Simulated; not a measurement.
# linear Ru chain: one chain at several levels of theory, part 2 of 2

Wanted: the relaxed geometry and the open channels of the linear Ru chain, by several methods.

DFT PBE, plane waves, PAW; relaxation of a chain's period (the session's first sound run).

So far, conductance of the lead as this run defines it (G₀): step 3 (the perfect wire, level PBE, cutoff 420 eV) 5.00; step 5 (bands of the perfect wire, level PBEsol, cutoff 420 eV) 5.00; step 7 (the perfect wire, level LDA, cutoff 420 eV) 6.00.

### Step 9. Bands of the perfect wire, level r2SCAN, cutoff 500 eV

This step: DFT r2SCAN, plane waves, PAW; channels and complex bands of a perfect chain.

The channels are counted again under r2SCAN, at the period that it gave. Its window is narrower, to save time.

Contents of input.yaml:

```yaml
crystal:
  lattice:
    - [7.5, 0.0, 0.0]
    - [0.0, 7.5, 0.0]
    - [0.0, 0.0, 2.1805663511]
  atoms:
    - { symbol: Ru, position: [0.5, 0.5, 0.0], spin: 0.82 }
magnetization:
  spin_polarized: true
kpoints:
  mp_grid: { grid: [1, 1, 37] }
  band_path: { path: ["Γ", Z], npoints: 60 }
scf:
  occupations: { method: fermi_dirac, width: 0.05 }
hamiltonian:
  xc: r2scan
output:
  transmission:
    e_range: [-0.7, 0.7]
    de: 0.035
    kmesh: [1, 1]
    reduced_basis: true
    leads: [[0, 0]]
  dos: { projected: true, e_range: [-6, 4] }
```

Started as:

```
dft run input.yaml --threads 4 --pin off --max-ram 8192MiB --backend cpu --events-out ev --progress --plain --runs-dir out
```

The job ended after 21 s (4 threads of Arm Neoverse V1, shared host; peak memory 0.66 GiB; 72 s of CPU time).

Table of open channels of the lead by energy, zero at the Fermi level:

| energy (eV) | spin up | spin down |
| --- | --- | --- |
| -0.700 | 6 | 6 |
| -0.665 | 6 | 6 |
| -0.630 | 4 | 6 |
| -0.595 | 4 | 6 |
| -0.560 | 4 | 6 |
| -0.525 | 4 | 6 |
| -0.490 | 4 | 6 |
| -0.420 | 4 | 6 |
| -0.385 | 4 | 6 |
| -0.350 | 4 | 6 |
| -0.315 | 4 | 6 |
| -0.280 | 4 | 6 |
| -0.245 | 4 | 6 |
| -0.210 | 4 | 6 |
| -0.175 | 4 | 6 |
| -0.140 | 4 | 6 |
| -0.105 | 4 | 6 |
| -0.070 | 4 | 6 |
| -0.035 | 4 | 6 |
| 0.000 | 4 | 6 |
| 0.035 | 4 | 6 |
| 0.070 | 4 | 6 |
| 0.105 | 4 | 6 |
| 0.140 | 4 | 6 |
| 0.175 | 4 | 6 |
| 0.210 | 4 | 6 |
| 0.245 | 4 | 6 |
| 0.280 | 4 | 6 |
| 0.315 | 4 | 6 |
| 0.350 | 4 | 6 |
| 0.385 | 4 | 6 |
| 0.420 | 4 | 6 |
| 0.490 | 4 | 6 |
| 0.525 | 4 | 6 |
| 0.560 | 4 | 6 |
| 0.595 | 4 | 6 |
| 0.630 | 4 | 6 |
| 0.665 | 4 | 6 |
| 0.700 | 4 | 6 |

At the computed energy nearest the Fermi level there are 4 spin-up and 6 spin-down channels, and the thermal average gives 5.00 G₀.

### Step 10. Comparing the runs

Times are for 4 threads of Arm Neoverse V1, shared host. The series side by side:

| no. | level | conductance of the lead as this run defines it (G₀) | absolute moment (μB) | time | memory (GiB) |
| --- | --- | --- | --- | --- | --- |
| 1 | PBE | 5.000 | 1.064 | 20 s | 0.46 |
| 2 | PBEsol | 5.004 | 1.010 | 21 s | 0.46 |
| 3 | LDA | 6.000 | 0 | 8.9 s | 0.43 |
| 4 | r2SCAN | 5.000 | 1.239 | 21 s | 0.66 |

### Step 11. The relaxed wire, cutoff 1142.88 eV

This step: DFT PBE, plane waves, norm-conserving; relaxation of a chain's period.

The same functional on other atomic datasets tests how far the result hangs on the treatment of the cores. Against the first PBE run of this kind, the cutoff is 1142.88 eV against 420.

input.yaml, the sections that differ from step 9:

```yaml
crystal:
  lattice:
    - [7.5, 0.0, 0.0]
    - [0.0, 7.5, 0.0]
    - [0.0, 0.0, 2.7156]
  atoms:
    - { symbol: Ru, position: [0.5, 0.5, 0.0], spin: 2.0 }
kpoints:
  mp_grid: { grid: [1, 1, 30] }
hamiltonian:
  xc: pbe
  pseudopotentials: { kind: nc, accuracy: standard }
relax:
  cell: { fix: [a, b, alpha, beta, gamma] }
  max_steps: 60
# magnetization, scf: as in step 9
# output: removed
```

Wall time 35 s (4 threads); peak memory 0.84 GiB.

The cell's length comes to 2.205 Å, +0.2 % against the first run, with an absolute moment of 0.99 μB a cell. That is -19 % against the start, more than a small adjustment.

### Step 12. Relaxing the period

This step: DFT PBE, plane waves, PAW; relaxation of a chain's period.

The same relaxation without spin shows what magnetism does to the bond.

input.yaml, the sections that differ from step 11:

```yaml
crystal:
  lattice:
    - [7.5, 0.0, 0.0]
    - [0.0, 7.5, 0.0]
    - [0.0, 0.0, 2.7156]
  atoms:
    - { symbol: Ru, position: [0.5, 0.5, 0.0] }
hamiltonian:
  xc: pbe
# kpoints, scf, relax: as in step 11
# magnetization: removed
```

Elapsed: 3.6 s, on 4 threads; peak memory 0.38 GiB.

The cell's length comes to 2.182 Å, -0.8 % against the first run, with spin left out. That is -20 % against the start, more than a small adjustment.

### Step 13. The series together

Times are for 4 threads of Arm Neoverse V1, shared host. The series side by side:

| no. | level | cell length along the wire (Å) | absolute moment (μB) | time | memory (GiB) |
| --- | --- | --- | --- | --- | --- |
| 1 | PBE | 2.200 | 0.9702 | 11 s | 0.42 |
| 2 | PBEsol | 2.171 | 0.9122 | 11 s | 0.42 |
| 3 | LDA | 2.138 | 0 | 11 s | 0.39 |
| 4 | r2SCAN | 2.181 | 1.121 | 45 s | 0.74 |
| 5 | PBE, NC files | 2.205 | 0.9908 | 35 s | 0.84 |
| 6 | PBE, no spin | 2.182 | 0 | 3.6 s | 0.38 |

### Step 14. With spin-orbit coupling, moment axis along the chain

This step: DFT PBE, plane waves, fully relativistic PAW; channels of a perfect chain with spin-orbit coupling.

Spin-orbit coupling mixes the spins and splits bands that cross or touch without it, so it can open or close channels. Fully relativistic datasets take the place of the scalar ones. The window is narrow, since spinor matrices are twice as large.

Contents of input.yaml:

```yaml
crystal:
  lattice:
    - [7.5, 0.0, 0.0]
    - [0.0, 7.5, 0.0]
    - [0.0, 0.0, 2.2000479995]
  atoms:
    - { symbol: Ru, position: [0.5, 0.5, 0.0], spin: 0.7, spin_axis: [0.0, 0.0, 1.0] }
kpoints:
  mp_grid: { grid: [1, 1, 37] }
  band_path: { path: ["Γ", Z], npoints: 60 }
scf:
  occupations: { method: fermi_dirac, width: 0.05 }
hamiltonian:
  xc: pbe
  pseudopotentials: { kind: paw_fr }
output:
  transmission:
    e_range: [-0.42, 0.42]
    de: 0.035
    kmesh: [1, 1]
    reduced_basis: false
    leads: [[0, 0]]
magnetization:
  noncollinear: true
  spin_orbit: true
```

Wall time 5 min (4 threads); peak memory 5.1 GiB.

This step gave:

```
energy at zero smearing                                    : -5876.2508 eV
total moment                                               : 1.055 μB
absolute moment                                            : 1.057 μB
conductance of the lead as this run defines it             : 5.012 G₀
channels at the energy nearest the Fermi level, both spins : 10
```

The open channels of the lead, both spins by energy, zero at the Fermi level:

energy (eV), open channels of the lead, both spins and a bar from the least value:
```
   -0.420       10.0 ###############
   -0.385       10.0 ###############
   -0.350        9.0 
   -0.315       11.0 ##############################
   -0.280       11.0 ##############################
   -0.245       11.0 ##############################
   -0.210       11.0 ##############################
   -0.175       11.0 ##############################
   -0.140       11.0 ##############################
   -0.105       11.0 ##############################
   -0.070       10.0 ###############
   -0.035       10.0 ###############
    0.000       10.0 ###############
    0.035       10.0 ###############
    0.070       10.0 ###############
    0.105       10.0 ###############
    0.140       10.0 ###############
    0.175       10.0 ###############
    0.210       10.0 ###############
    0.245       10.0 ###############
    0.280       10.0 ###############
    0.315       10.0 ###############
    0.350       10.0 ###############
    0.385       10.0 ###############
    0.420       10.0 ###############
```

The slowest values at each energy, most degenerate partners merged, listed up to 1.5 1/Å. Table of Im kz of the slowest decaying states by energy, zero at the Fermi level:

| energy (eV) | decay 1 (Å⁻¹) | decay 2 (Å⁻¹) | decay 3 (Å⁻¹) | decay 4 (Å⁻¹) |
| --- | --- | --- | --- | --- |
| -0.420 | 0.0132 | 1.10 | 1.11 | 1.12 |
| -0.350 | 0.0109 | 0.123 | 1.09 | 1.10 |
| -0.315 | 0.173 | 1.09 | 1.10 | 1.11 |
| -0.245 | 0.243 | 1.08 | 1.09 | 1.10 |
| -0.175 | 0.295 | 1.07 | 1.08 | 1.09 |
| -0.105 | 0.338 | 1.06 | 1.07 | 1.09 |
| -0.070 | 0.101 | 0.357 | 1.06 | 1.07 |
| 0.000 | 0.197 | 0.391 | 1.05 | 1.06 |
| 0.070 | 0.257 | 0.421 | 1.04 | 1.05 |
| 0.105 | 0.282 | 0.435 | 1.04 | 1.05 |
| 0.175 | 0.325 | 0.462 | 1.03 | 1.04 |
| 0.245 | 0.361 | 0.486 | 1.02 | 1.03 |
| 0.315 | 0.394 | 0.508 | 1.01 | 1.02 |
| 0.350 | 0.408 | 0.519 | 1.01 | 1.02 |
| 0.420 | 0.436 | 0.539 | 1.000 | 1.01 |

Electronic bands along the path, in eV, zero at the Fermi level:

| point | band 13 | band 14 | band 15 | band 16 | band 17 | band 18 | band 19 | band 20 |
| --- | --- | --- | --- | --- | --- | --- | --- | --- |
| Γ | -1.50 | -1.14 | -1.09 | -0.90 | 2.17 | 2.35 | 2.60 | 2.69 |
| halfway | -1.58 | -1.22 | -1.13 | -1.00 | -0.32 | -0.08 | 0.52 | 0.82 |
| Z | -0.38 | -0.09 | 0.61 | 0.90 | 1.57 | 2.29 | 6.29 | 6.43 |

At the computed energy nearest the Fermi level there are 10 spinor channels, and the thermal average gives 5.01 G₀. The run ends with an absolute moment of 1.06 μB a cell.

### Step 15. With spin-orbit coupling, moment axis across the chain

The starting moment is set across the chain: where a moment survives, spin-orbit coupling makes energy and bands depend on its direction.

input.yaml, as its differences from that of step 14:

```diff
@@ -6,3 +6,3 @@
   atoms:
-    - { symbol: Ru, position: [0.5, 0.5, 0.0], spin: 0.7, spin_axis: [0.0, 0.0, 1.0] }
+    - { symbol: Ru, position: [0.5, 0.5, 0.0], spin: 0.7, spin_axis: [0.0, 1.0, 0.0] }
 kpoints:
```

Wall time 5.1 min (4 threads); peak memory 5.1 GiB.

This step gave:

| Quantity | Value |
| --- | --- |
| energy at zero smearing | -5876.2608 eV |
| total moment | 1.024 μB |
| absolute moment | 1.025 μB |
| conductance of the lead as this run defines it | 4.999 G₀ |

At the computed energy nearest the Fermi level there are 10 spinor channels, and the thermal average gives 5.00 G₀. The run ends with an absolute moment of 1.03 μB a cell.

### Step 16. A varied input: output.transmission.temperature = 150.0

This step: DFT PBE, plane waves, PAW; channels and complex bands of a perfect chain; changed: output.transmission.temperature = 150.0.

The atoms of the run on the perfect lead (PBE) are kept and the input is varied, to see whether the result depends on it. The ELF is not written this time.

input.yaml, the sections that differ from step 15:

```yaml
crystal:
  lattice:
    - [7.5, 0.0, 0.0]
    - [0.0, 7.5, 0.0]
    - [0.0, 0.0, 2.2000479995]
  atoms:
    - { symbol: Ru, position: [0.5, 0.5, 0.0], spin: 0.7 }
magnetization:
  spin_polarized: true
hamiltonian:
  xc: pbe
output:
  transmission:
    e_range: [-2, 2]
    de: 0.035
    kmesh: [1, 1]
    reduced_basis: true
    leads: [[0, 0]]
    temperature: 150.0
  dos: { projected: true, e_range: [-6, 4] }
  write_potential: true
  write_density: true
  volumetric_format: npy
# kpoints, scf: as in step 15
```

Elapsed: 19 s, on 4 threads; peak memory 0.46 GiB.

Numbers from this step:

- energy at zero smearing: -5874.6816 eV
- total moment: 1.063 μB
- absolute moment: 1.064 μB

Table of open channels of the lead by energy, zero at the Fermi level:

| energy (eV) | spin up | spin down |
| --- | --- | --- |
| -2.00 | 3 | 3 |
| -1.90 | 4 | 3 |
| -1.79 | 5 | 3 |
| -1.69 | 5 | 3 |
| -1.58 | 5 | 3 |
| -1.48 | 6 | 3 |
| -1.37 | 6 | 3 |
| -1.23 | 6 | 3 |
| -1.12 | 6 | 3 |
| -1.02 | 6 | 4 |
| -0.92 | 6 | 6 |
| -0.81 | 6 | 6 |
| -0.70 | 6 | 6 |
| -0.60 | 6 | 6 |
| -0.49 | 6 | 6 |
| -0.39 | 6 | 6 |
| -0.28 | 6 | 6 |
| -0.18 | 4 | 6 |
| -0.07 | 4 | 6 |
| -0.01 | 4 | 6 |
| 0.07 | 4 | 6 |
| 0.17 | 4 | 6 |
| 0.28 | 4 | 6 |
| 0.38 | 4 | 6 |
| 0.48 | 4 | 6 |
| 0.59 | 4 | 6 |
| 0.69 | 4 | 6 |
| 0.80 | 4 | 4 |
| 0.91 | 4 | 4 |
| 1.01 | 4 | 4 |
| 1.11 | 4 | 4 |
| 1.22 | 4 | 4 |
| 1.36 | 4 | 4 |
| 1.47 | 4 | 4 |
| 1.57 | 3 | 4 |
| 1.68 | 3 | 4 |
| 1.78 | 3 | 4 |
| 1.89 | 3 | 4 |
| 1.99 | 3 | 4 |

It took 19 s against 20 s for the run it varies; the program gives no conductance for this window, step and temperature, so that result is lost.

The total moment, absolute moment, channels at the energy nearest the Fermi level, spin up and channels at the energy nearest the Fermi level, spin down stay within 0.2 % plus 0.001 of the run it varies.

### Step 17. Outcome

| Item | Value |
| --- | --- |
| cell length, PBE | 2.200 Å |
| cell length, PBEsol | 2.171 Å |
| cell length, LDA | 2.138 Å |
| cell length, r2SCAN | 2.181 Å |
| cell length, PBE, NC files | 2.205 Å |
| cell length, PBE, no spin | 2.182 Å |
| conductance, PBE | 5.00 G₀ |
| absolute moment, PBE | 1.06 μB |
| conductance, PBEsol | 5.00 G₀ |
| absolute moment, PBEsol | 1.01 μB |
| conductance, LDA | 6.00 G₀ |
| conductance, r2SCAN | 5.00 G₀ |
| absolute moment, r2SCAN | 1.24 μB |
| conductance, with spin-orbit coupling, moment along the chain | 5.01 G₀ |
| absolute moment, with spin-orbit coupling, moment along the chain | 1.06 μB |
| conductance, with spin-orbit coupling, moment across the chain | 5.00 G₀ |
| absolute moment, with spin-orbit coupling, moment across the chain | 1.03 μB |

**Reading.** Under PBE the cell's length is 2.20 Å, the absolute moment is 1.06 μB a cell, and it is a metal with 4 spin-up and 6 spin-down channels next to the Fermi level, 5.00 G₀ at 300 K (5.00 to 6.00 over the functionals). The cell's length spans 2.9 % over the functionals, shortest under LDA and longest under PBE. A perfect wire passes every open channel, so the conductance counts half a G₀ for each forward-moving state at the Fermi level, spin by spin. The functionals disagree on magnetism: the relaxation keeps a moment under PBE (0.97 μB), PBEsol (0.91 μB) and r2SCAN (1.12 μB) and loses it under LDA. With spin-orbit coupling the conductance is 5.01 G₀ for the moment along the chain and 5.00 G₀ across it, and the moment across the chain lies 9.9 meV a cell lower. Spin polarisation changes the energy by -0.030 eV a cell and the cell's length by 0.8 %. Transport is coherent and elastic here: the atoms are frozen, so scattering by vibrations plays no part. No search over magnetic orders was made; another may lie lower. For the perfect chain only parallel moments were started; its antiparallel and spiral orders were not tested. The lead's cell of one atom keeps the chain straight and evenly spaced; a zigzag or dimerised form may lie lower.

[Logs are printed without paths, hosts, clocks, repeated set-up lines and the standing remarks that a program may print on its own settings, such as how far it seeks lower states.]

[Hosts, paths, dates, database ids (printed as entryN), source tags and the programs' standing remarks are cut or masked in the printed files.]
